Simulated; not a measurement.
# Straining SnH5CN2Cl3 (Amm2): density functionals against G0W0, part 2 of 5

Does the cheap functional get the change of gap under strain right for SnH5CN2Cl3 (Amm2)?

A semilocal functional, HSE06 and G0W0, plane waves, PAW. Known limits of the many-body steps: not at the basis limit; no spin-orbit coupling; coarse k mesh.

So far. Step 3 (Unstrained: PBE): The gap is direct, at (0.500, 0.500, 0.500). Step 4 (Unstrained: G0W0): The gap on the mesh goes from 1.41 eV to 2.49 eV, a correction of +1.07 eV. Between the two edge states, bare exchange in place of the xc potential would open the gap by 6.18 eV, and correlation takes back 5.10 eV. The start differs from the 1.45 eV found before because the density comes from another mesh.

## (5) Unstrained: HSE06

HSE06 mixes in a quarter of exact exchange at short range. Exchange couples all pairs of k points, which makes a full band path dear, so levels are read on the mesh and at chosen points.

This step: DFT, HSE06, plane waves, PAW; PAW set soft_1.

File input.yaml:

```yaml
crystal:
  lattice:
    - [6.040487, 0.0, 0.0]
    - [0.0, 3.859191, 4.153885]
    - [0.0, -3.859191, 4.153885]
  atoms:
    - { symbol: Sn, position: [0.5, 0.3791473433, 0.3791473433] }
    - { symbol: H, position: [0.2040232191, 0.7236718177, 0.7236718177] }
    - { symbol: H, position: [0.7959767809, 0.7236718177, 0.7236718177] }
    - { symbol: H, position: [0.329588876, 0.9145182277, 0.9145182277] }
    - { symbol: H, position: [0.670411124, 0.9145182277, 0.9145182277] }
    - { symbol: H, position: [0.0, 0.0517828811, 0.0517828811] }
    - { symbol: C, position: [0.0, 0.9202618522, 0.9202618522] }
    - { symbol: "N", position: [0.1908067308, 0.8460492313, 0.8460492313] }
    - { symbol: "N", position: [0.8091932692, 0.8460492313, 0.8460492313] }
    - { symbol: Cl, position: [0.5, 0.8458089138, 0.3482450316] }
    - { symbol: Cl, position: [0.5, 0.3482450316, 0.8458089138] }
    - { symbol: Cl, position: [0.0, 0.4130734247, 0.4130734247] }
kpoints:
  mp_grid: { grid: [2, 2, 2] }
  band_path:
    path:
      - [0.0, 0.0, 0.0]
      - [0.0, 0.5, 0.5]
      - [0.0, 0.53421382, 0.46578618]
      - [0.0, 0.46578618, -0.46578618]
      - [0.5, 0.0, 0.0]
      - [0.5, 0.46578618, -0.46578618]
      - [0.5, 0.53421382, 0.46578618]
      - [0.5, 0.5, 0.5]
    npoints: 1
hamiltonian:
  xc: hse06
  pseudopotentials: { kind: paw, paw: { folder: soft_1 } }
scf:
  occupations: { method: fixed }
  n_extra_bands: 8
output:
  eigenvalues: true
```

On the command line:

```bash
> dft run input.yaml --threads 2 --pin off --max-ram 92160MiB --backend cuda --events-out ev --progress --plain --runs-dir out --devices 1 --max-vram 13GiB
```

Numbers of over 12 decimals in the logs are rounded to 6 here.

Log:

```text
[...]
exact exchange: scf.exx.singularity resolves to wigner_seitz, which cuts the screened interaction at the faces of the exchange supercell's Wigner-Seitz cell, so that each pair interacts once, at the shortest of its separations (the periodic images that this leaves out come, for a point-like exchange hole, to about 0.001 eV on a filled level). The cut falls within the interaction's reach, and what an exchange supercel [...]
GPUs: using 1 of 1 available (devices: 1).
[...]
davidson cushion auto → on  (no smearing: the cushion is to keep the highest requested band from converging to the state above it; pin scf.eigensolver.cushion to override)
[...]
GPU FFT provider: cuFFT
GPU libraries: cuBLAS 13.8.2, cuFFT 12.4.0, cuSOLVER 12.3.4
Crystal: 12 atoms, lattice volume = 193.666 Å³
Basis set: ecut = 420 eV, 3785 PW (Γ)
Bands: 35, of which v1, the nominal top of the filled ones, is band 27 counted from 1 (26 counted from 0)
Symmetry: 4 space group operations
[...]
hybrid outer 2: dexx = +8.058e-7 eV, tail = 7.49e-8 eV, Δε = 3.31e-3 eV (about 1.68e-4 eV left of the loop's levels)
[...]
hybrid SCF converged: 2 outer / 9 inner (+6 warm-up), last move |dexx| = 8.06e-7 eV, tail = 7.49e-8 eV
Stability not checked: this state was not tested for a lower state beside it, because the functional holds exact exchange (a hybrid, or Hartree-Fock), whose exchange loop this test does not read (fock_operator; see scf.lower_state_search)
Free energy (F): -10373.000982 eV
Frozen-core exchange: fock
[...]
Internal energy: -10373.000982 eV  (E = F + TS)
E sigma→0 (E₀):  -10373.000982 eV
Fermi energy:    2.186548 eV
[...]
--- Band table (eV; the first three rows and the last of 6) ---
  k-point 0: bands = [... 23 lower, -0.9370, -0.5467, -0.3188, -0.1514, 6.0887, 6.9581, 7.4789, 8.0420, ... 4 higher]
  k-point 1: bands = [... 23 lower, -0.4743, -0.4518, -0.2366, 0.4945, 5.5061, 6.1463, 7.0227, 7.9042, ... 4 higher]
  k-point 2: bands = [... 23 lower, -0.5402, -0.3485, -0.2600, 1.6034, 4.9194, 5.0170, 6.3098, 6.5687, ... 4 higher]
  k-point 5: bands = [... 23 lower, -0.7117, -0.2825, -0.0294, 2.1865, 4.3425, 4.8636, 4.9246, 6.3777, ... 4 higher]
```

Wall time 20 s (1 × NVIDIA H100 80GB HBM3 (shared by 6 runs) with 2 threads of AMD EPYC 7R13 (Zen 3), shared host); peak memory 1.2 GiB; 24 s of CPU time.

Numbers from this step:

* gap: 2.156 eV
* valence top at: T
* conduction bottom at: T
* least direct gap: 2.156 eV
* exact-exchange fraction: 0.25

The gap stands +0.70 eV against PBE.

## (6) Hydrostatic +1.0 %: relaxing the ions

This step: DFT, PBE, plane waves, PAW; PAW set soft_1.

The cell differs from the one that the last finished run ended in (a 6.040 → 6.101 Å, b 5.670 → 5.727 Å, c 5.670 → 5.727 Å).

Edit input.yaml of step 5 so:

```diff
@@ -2,5 +2,5 @@
   lattice:
-    - [6.040487, 0.0, 0.0]
-    - [0.0, 3.859191, 4.153885]
-    - [0.0, -3.859191, 4.153885]
+    - [6.10089187, 0.0, 0.0]
+    - [0.0, 3.89778291, 4.19542385]
+    - [0.0, -3.89778291, 4.19542385]
   atoms:
@@ -19,21 +19,14 @@
 kpoints:
-  mp_grid: { grid: [2, 2, 2] }
-  band_path:
-    path:
-      - [0.0, 0.0, 0.0]
-      - [0.0, 0.5, 0.5]
-      - [0.0, 0.53421382, 0.46578618]
-      - [0.0, 0.46578618, -0.46578618]
-      - [0.5, 0.0, 0.0]
-      - [0.5, 0.46578618, -0.46578618]
-      - [0.5, 0.53421382, 0.46578618]
-      - [0.5, 0.5, 0.5]
-    npoints: 1
+  mp_grid: { grid: [4, 4, 4] }
 hamiltonian:
-  xc: hse06
+  xc: pbe
   pseudopotentials: { kind: paw, paw: { folder: soft_1 } }
 scf:
-  occupations: { method: fixed }
-  n_extra_bands: 8
+  occupations: { method: fermi_dirac, width: 0.02 }
+relax:
+  f_tol: 0.01
 output:
-  eigenvalues: true
+  write_density: true
+  write_potential: true
+  elf: true
+  volumetric_format: npy
```

Log:

```text
GPUs: using 1 of 1 available (devices: 1).
[...]
GPU FFT provider: cuFFT
GPU libraries: cuBLAS 13.8.2, cuFFT 12.4.0, cuSOLVER 12.3.4
Crystal: 12 atoms, lattice volume = 199.534 Å³
Basis set: ecut = 420 eV, 3875 PW (Γ), exchange–correlation on 90×80×80 points (8 copies of the dense FFT grid, shifted against one another)
Bands: 39, of which v1, the nominal top of the filled ones, is band 27 counted from 1 (26 counted from 0)
[...]
- { symbol: H, position: [0.326655, 0.914088, 0.914088] }
    - { symbol: H, position: [0.673345, 0.914088, 0.914088] }
    - { symbol: H, position: [1.5285995321759616e-19, 0.049997, 0.049997] }
    - { symbol: C, position: [0, 0.919773, 0.919773] }
    - { symbol: N, position: [0.189121, 0.846372, 0.846372] }
    - { symbol: N, position: [0.810879, 0.846372, 0.846372] }
    - { symbol: Cl, position: [0.500000, 0.840127, 0.349755] }
    - { symbol: Cl, position: [0.500000, 0.349755, 0.840127] }
    - { symbol: Cl, position: [0, 0.413935, 0.413935] }
[key lines of the parts left out:]
SCF converged after 5 iterations
Free energy (F): -10367.455026 eV
Fermi energy:    3.075714 eV
```

The job ended after 15 s (1 × NVIDIA H100 80GB HBM3 (shared by 6 runs) with 2 threads; peak memory 1.1 GiB).

The steps of the relaxation:

| step | energy less that of the first step (eV) | largest force component (eV/Å) |
| --- | --- | --- |
| 1 | 0.0000 | 0.4070 |
| 2 | -0.0209 | 0.1245 |
| 3 | -0.0240 | 0.0305 |
| 4 | -0.0240 | 0.0185 |
| 5 | -0.0241 | 0.0088 |

The run keeps the 4 symmetry operations that it works with, so distortions that break them were not tested.

The atoms that moved most (Å):

| atom | dx | dy | dz | length |
| --- | --- | --- | --- | --- |
| Cl11 | 0.000 | 0.028 | -0.018 | 0.033 |
| Cl10 | 0.000 | -0.028 | -0.018 | 0.033 |
| Sn1 | 0.000 | 0.000 | 0.023 | 0.023 |
| H4 | -0.018 | 0.000 | -0.004 | 0.018 |
| H5 | 0.018 | 0.000 | -0.004 | 0.018 |
| H2 | -0.010 | 0.000 | 0.013 | 0.016 |
| H3 | 0.010 | 0.000 | 0.013 | 0.016 |
| H6 | 0.000 | 0.000 | -0.015 | 0.015 |

## (7) Hydrostatic +1.0 %: PBE

File input.yaml:

```yaml
crystal:
  lattice:
    - [6.10089187, 0.0, 0.0]
    - [0.0, 3.89778291, 4.19542385]
    - [0.0, -3.89778291, 4.19542385]
  atoms:
    - { symbol: Sn, position: [0.5, 0.3819120737, 0.3819120737] }
    - { symbol: H, position: [0.2024175945, 0.7251890982, 0.7251890982] }
    - { symbol: H, position: [0.7975824055, 0.7251890982, 0.7251890982] }
    - { symbol: H, position: [0.3266552575, 0.9140883527, 0.9140883527] }
    - { symbol: H, position: [0.6733447425, 0.9140883527, 0.9140883527] }
    - { symbol: H, position: [0.0, 0.04999706, 0.04999706] }
    - { symbol: C, position: [0.0, 0.9197730623, 0.9197730623] }
    - { symbol: "N", position: [0.1891209835, 0.8463719221, 0.8463719221] }
    - { symbol: "N", position: [0.8108790165, 0.8463719221, 0.8463719221] }
    - { symbol: Cl, position: [0.5, 0.840126518, 0.3497554042] }
    - { symbol: Cl, position: [0.5, 0.3497554042, 0.840126518] }
    - { symbol: Cl, position: [0.0, 0.4139351359, 0.4139351359] }
kpoints:
  mp_grid: { grid: [4, 4, 4] }
  band_path:
    path:
      - [0.0, 0.0, 0.0]
      - [0.0, 0.5, 0.5]
      - [0.0, 0.53421382, 0.46578618]
      - [0.0, 0.46578618, -0.46578618]
      - [0.5, 0.0, 0.0]
      - [0.5, 0.46578618, -0.46578618]
      - [0.5, 0.53421382, 0.46578618]
      - [0.5, 0.5, 0.5]
    npoints: 1
hamiltonian:
  xc: pbe
  pseudopotentials: { kind: paw, paw: { folder: soft_1 } }
scf:
  occupations: { method: fermi_dirac, width: 0.02 }
  n_extra_bands: 8
output:
  eigenvalues: true
  forces: true
  stress: true
  write_density: true
  write_potential: true
  elf: true
  volumetric_format: npy
```

Log:

```text
[...]
GPUs: using 1 of 1 available (devices: 1).
[...]
GPU FFT provider: cuFFT
GPU libraries: cuBLAS 13.8.2, cuFFT 12.4.0, cuSOLVER 12.3.4
Crystal: 12 atoms, lattice volume = 199.534 Å³
Basis set: ecut = 420 eV, 3875 PW (Γ), exchange–correlation on 90×80×80 points (8 copies of the dense FFT grid, shifted against one another)
[...]
k-point 0: bands = [... 23 lower, -0.2212, 0.1460, 0.4193, 0.6050, 5.2153, 6.1594, 6.6774, 7.3246, ... 4 higher]
  k-point 1: bands = [... 23 lower, -0.1364, 0.1524, 0.4760, 0.5835, 5.2201, 6.2223, 6.4572, 6.5723, ... 4 higher]
  k-point 2: bands = [... 23 lower, 0.2149, 0.2513, 0.5273, 0.8729, 4.9512, 5.2610, 6.2878, 7.0785, ... 4 higher]
  k-point 20: bands = [... 23 lower, -0.0224, 0.4351, 0.7055, 2.2708, 3.8807, 4.3903, 4.4637, 5.4126, ... 4 higher]
[key lines of the parts left out:]
SCF converged after 9 iterations
Free energy (F): -10367.455026 eV
Fermi energy:    3.075731 eV
P = ⅓ Tr σ = 0.2393 GPa (2.393 kbar)
```

Elapsed: 8.3 s, on 1 × NVIDIA H100 80GB HBM3 (shared by 6 runs) with 2 threads; peak memory 1 GiB.

Numbers from this step:

```yaml
pressure: 0.2393 GPa
gap: 1.610 eV
valence_top_at: T
conduction_bottom_at: T
least_direct_gap: 1.610 eV
```

The gap is direct, at (0.500, 0.500, 0.500).

## (8) Hydrostatic +1.0 %: G0W0

This step: G0W0 on PBE, plane waves, PAW; PAW set soft_1.

input.yaml, the sections that differ from step 7:

```yaml
kpoints:
  mp_grid: { grid: [2, 2, 2] }
scf:
  occupations: { method: fixed }
gw:
  n_empty_bands: 728
  ecut_chi: 140
  qp_bands: [v4, c4]
  qp_kpoints: band_edges
  screening: { model: contour_deformation }
# crystal, hamiltonian: as in step 7
# output: removed
```

Log:

```text
GPUs: using 1 of 1 available (devices: 1).
[...]
GPU FFT provider: cuFFT
GPU libraries: cuBLAS 13.8.2, cuFFT 12.4.0, cuSOLVER 12.3.4
Crystal: 12 atoms, lattice volume = 199.534 Å³
Basis set: ecut = 420 eV, 3875 PW (Γ)
Bands: 39, of which v1, the nominal top of the filled ones, is band 27 counted from 1 (26 counted from 0)
Symmetry: 4 space group operations
[...]
k-points: 6 of 8
[...]
5    27      2.2818   -19.1792     1.3697   -16.9535  0.7396     1.4003     1.4258  root
     5    28      3.8590    -6.9884    -3.6817   -10.9947  0.7644     4.1867     4.1836  root
     5    29      4.3729    -7.8424    -3.8715   -12.1159  0.7615     4.7799     4.7749  root
     5    30      4.4449    -7.2989    -3.8441   -11.5231  0.7611     4.8294     4.8249  root
     5    31      5.4246    -9.3364    -4.5269   -15.2371  0.7471     6.9001     6.7985  root ?
[key lines of the parts left out:]
SCF converged after 9 iterations
Free energy (F): -10367.097159 eV
Fermi energy:    2.281845 eV
```

It took 23 s on 1 × NVIDIA H100 80GB HBM3 (shared by 6 runs) with 2 threads; peak memory 1.9 GiB; 34 s of CPU time.

Numbers from this step:

```
bands summed                                 : 755
RPA ε∞ on this mesh (eigenvalues)            : 5.630, 6.310, 6.446
plane waves in the screening matrix          : 741
G0W0 gap on the mesh                         : 2.758 eV
k of the valence top                         : -0.5, -0.5, -0.5
k of the conduction bottom                   : -0.5, -0.5, -0.5
starting gap on the mesh                     : 1.577 eV
least direct G0W0 gap on the computed points : 2.758 eV
```

The gap on the mesh goes from 1.58 eV to 2.76 eV, a correction of +1.18 eV. Between the two edge states, bare exchange in place of the xc potential would open the gap by 6.23 eV, and correlation takes back 5.05 eV. The start differs from the 1.61 eV found before because the density comes from another mesh.

## (9) Hydrostatic +1.0 %: HSE06

This step: DFT, HSE06, plane waves, PAW; PAW set soft_1.

Edit input.yaml of step 8 so:

```diff
@@ -20,4 +20,15 @@
   mp_grid: { grid: [2, 2, 2] }
+  band_path:
+    path:
+      - [0.0, 0.0, 0.0]
+      - [0.0, 0.5, 0.5]
+      - [0.0, 0.53421382, 0.46578618]
+      - [0.0, 0.46578618, -0.46578618]
+      - [0.5, 0.0, 0.0]
+      - [0.5, 0.46578618, -0.46578618]
+      - [0.5, 0.53421382, 0.46578618]
+      - [0.5, 0.5, 0.5]
+    npoints: 1
 hamiltonian:
-  xc: pbe
+  xc: hse06
   pseudopotentials: { kind: paw, paw: { folder: soft_1 } }
@@ -25,7 +36,8 @@
   occupations: { method: fixed }
-gw:
-  n_empty_bands: 728
-  ecut_chi: 140
-  qp_bands: [v4, c4]
-  qp_kpoints: band_edges
-  screening: { model: contour_deformation }
+  n_extra_bands: 8
+output:
+  eigenvalues: true
+  write_density: true
+  write_potential: true
+  elf: true
+  volumetric_format: npy
```

Log:

```text
[...]
GPUs: using 1 of 1 available (devices: 1).
[...]
GPU FFT provider: cuFFT
GPU libraries: cuBLAS 13.8.2, cuFFT 12.4.0, cuSOLVER 12.3.4
Crystal: 12 atoms, lattice volume = 199.534 Å³
Basis set: ecut = 420 eV, 3875 PW (Γ)
Bands: 35, of which v1, the nominal top of the filled ones, is band 27 counted from 1 (26 counted from 0)
Symmetry: 4 space group operations
[...]
k-points: 6 of 8
[...]
Fermi energy:    1.796848 eV
[...]
--- Band table (eV; the first three rows and the last of 6) ---
  k-point 0: bands = [... 23 lower, -1.1673, -0.7298, -0.4635, -0.3132, 5.8310, 6.6500, 7.1384, 7.7646, ... 4 higher]
  k-point 1: bands = [... 23 lower, -0.6873, -0.6403, -0.3902, 0.2137, 5.2900, 5.8939, 6.7051, 7.5938, ... 4 higher]
  k-point 2: bands = [... 23 lower, -0.6837, -0.6312, -0.4105, 1.2503, 4.7224, 4.8334, 6.0499, 6.2745, ... 4 higher]
  k-point 5: bands = [... 23 lower, -0.8998, -0.4570, -0.2027, 1.7968, 4.1326, 4.6947, 4.7596, 6.1033, ... 4 higher]
[key lines of the parts left out:]
Free energy (F): -10373.062687 eV
```

Wall time 25 s (1 × NVIDIA H100 80GB HBM3 (shared by 6 runs) with 2 threads); peak memory 1.2 GiB; 31 s of CPU time.

This step gave:

| Property | Result |
| --- | --- |
| gap | 2.336 eV |
| valence top at | T |
| conduction bottom at | T |
| least direct gap | 2.336 eV |

The gap stands +0.73 eV against PBE.

## (10) Hydrostatic +4.0 %: relaxing the ions

This step: DFT, PBE, plane waves, PAW; PAW set soft_1.

The cell differs from the one that the last finished run ended in (a 6.101 → 6.282 Å, b 5.727 → 5.897 Å, c 5.727 → 5.897 Å).

File input.yaml:

```yaml
crystal:
  lattice:
    - [6.28210648, 0.0, 0.0]
    - [0.0, 4.01355864, 4.3200404]
    - [0.0, -4.01355864, 4.3200404]
  atoms:
    - { symbol: Sn, position: [0.5, 0.3791473433, 0.3791473433] }
    - { symbol: H, position: [0.2040232191, 0.7236718177, 0.7236718177] }
    - { symbol: H, position: [0.7959767809, 0.7236718177, 0.7236718177] }
    - { symbol: H, position: [0.329588876, 0.9145182277, 0.9145182277] }
    - { symbol: H, position: [0.670411124, 0.9145182277, 0.9145182277] }
    - { symbol: H, position: [0.0, 0.0517828811, 0.0517828811] }
    - { symbol: C, position: [0.0, 0.9202618522, 0.9202618522] }
    - { symbol: "N", position: [0.1908067308, 0.8460492313, 0.8460492313] }
    - { symbol: "N", position: [0.8091932692, 0.8460492313, 0.8460492313] }
    - { symbol: Cl, position: [0.5, 0.8458089138, 0.3482450316] }
    - { symbol: Cl, position: [0.5, 0.3482450316, 0.8458089138] }
    - { symbol: Cl, position: [0.0, 0.4130734247, 0.4130734247] }
kpoints:
  mp_grid: { grid: [4, 4, 4] }
hamiltonian:
  xc: pbe
  pseudopotentials: { kind: paw, paw: { folder: soft_1 } }
scf:
  occupations: { method: fermi_dirac, width: 0.02 }
relax:
  f_tol: 0.01
output:
  write_density: true
  write_potential: true
  elf: true
  volumetric_format: npy
```

Log:

```text
GPUs: using 1 of 1 available (devices: 1).
[...]
GPU FFT provider: cuFFT
GPU libraries: cuBLAS 13.8.2, cuFFT 12.4.0, cuSOLVER 12.3.4
Crystal: 12 atoms, lattice volume = 217.848 Å³
Basis set: ecut = 420 eV, 4251 PW (Γ), exchange–correlation on 90×80×80 points (8 copies of the dense FFT grid, shifted against one another)
Bands: 39, of which v1, the nominal top of the filled ones, is band 27 counted from 1 (26 counted from 0)
[...]
- { symbol: H, position: [0.681600, 0.907452, 0.907452] }
    - { symbol: H, position: [7.656745434461933e-19, 0.040666, 0.040666] }
    - { symbol: C, position: [3.6946497833898607e-19, 0.914335, 0.914335] }
    - { symbol: N, position: [0.183783, 0.842828, 0.842828] }
    - { symbol: N, position: [0.816217, 0.842828, 0.842828] }
    - { symbol: Cl, position: [0.5, 0.832729, 0.353928] }
    - { symbol: Cl, position: [0.5, 0.353928, 0.832729] }
    - { symbol: Cl, position: [-2.0608320241871934e-18, 0.438978, 0.438978] }
[key lines of the parts left out:]
SCF converged after 3 iterations
Free energy (F): -10367.428396 eV
Fermi energy:    2.258861 eV
```

It took 27 s on 1 × NVIDIA H100 80GB HBM3 (shared by 6 runs) with 2 threads; peak memory 1.1 GiB; 24 s of CPU time.

The steps of the relaxation:

| step | energy less that of the first step (eV) | largest force component (eV/Å) |
| --- | --- | --- |
| 1 | 0.0000 | 1.4827 |
| 2 | -0.3189 | 0.4849 |
| 3 | -0.3530 | 0.3465 |
| 4 | -0.3675 | 0.0886 |
| 5 | -0.3685 | 0.0372 |
| 6 | -0.3697 | 0.0377 |
| 7 | -0.3707 | 0.0566 |
| 8 | -0.3713 | 0.0591 |
| 9 | -0.3716 | 0.0263 |
| 10 | -0.3717 | 0.0133 |
| 11 | -0.3717 | 0.0027 |

The run keeps the 4 symmetry operations that it works with, so distortions that break them were not tested.

The atoms that moved most (Å):

| atom | dx | dy | dz | length |
| --- | --- | --- | --- | --- |
| Cl12 | 0.000 | 0.000 | 0.224 | 0.224 |
| Sn1 | 0.000 | 0.000 | 0.146 | 0.146 |
| H6 | 0.000 | 0.000 | -0.096 | 0.096 |
| H4 | -0.070 | 0.000 | -0.061 | 0.093 |
| H5 | 0.070 | 0.000 | -0.061 | 0.093 |
| Cl11 | 0.000 | 0.075 | -0.032 | 0.082 |
| Cl10 | 0.000 | -0.075 | -0.032 | 0.082 |
| H2 | -0.059 | 0.000 | 0.009 | 0.060 |

The relaxed structure:

```cif
data_structure
_symmetry_space_group_name_H-M 'P 1'
_symmetry_Int_Tables_number 1
_cell_length_a 6.2821
_cell_length_b 5.8967
_cell_length_c 5.8967
_cell_angle_alpha 85.788
_cell_angle_beta 90.000
_cell_angle_gamma 90.000
_cell_volume 217.85
loop_
_atom_site_label
_atom_site_type_symbol
_atom_site_fract_x
_atom_site_fract_y
_atom_site_fract_z
_atom_site_occupancy
Sn1 Sn 0.50000 0.39606 0.39606 1
H2 H 0.19463 0.72477 0.72477 1
H3 H 0.80537 0.72477 0.72477 1
H4 H 0.31840 0.90745 0.90745 1
H5 H 0.68160 0.90745 0.90745 1
H6 H 0.00000 0.04067 0.04067 1
C7 C 0.00000 0.91433 0.91433 1
N8 N 0.18378 0.84283 0.84283 1
N9 N 0.81622 0.84283 0.84283 1
Cl10 Cl 0.50000 0.83273 0.35393 1
Cl11 Cl 0.50000 0.35393 0.83273 1
Cl12 Cl 0.00000 0.43898 0.43898 1
```

(Part 2 of 5 ends here.)

[Paths, hosts, dates, memory and timing lines, banners, echoed tables and standing remarks are left out of the program output.]

[Logs are printed without paths, hosts, clocks, repeated set-up lines and the standing remarks that a program may print on its own settings, such as how far it seeks lower states.]

[Runs of the session that timed out or met a known fault of the program may be left out.]

[Cells called generated may have been cut or substituted from an entry of the Crystallography Open Database or the Materials Project.]

[Hosts, paths, dates, database ids (printed as entryN), source tags and the programs' standing remarks are cut or masked in the printed files.]
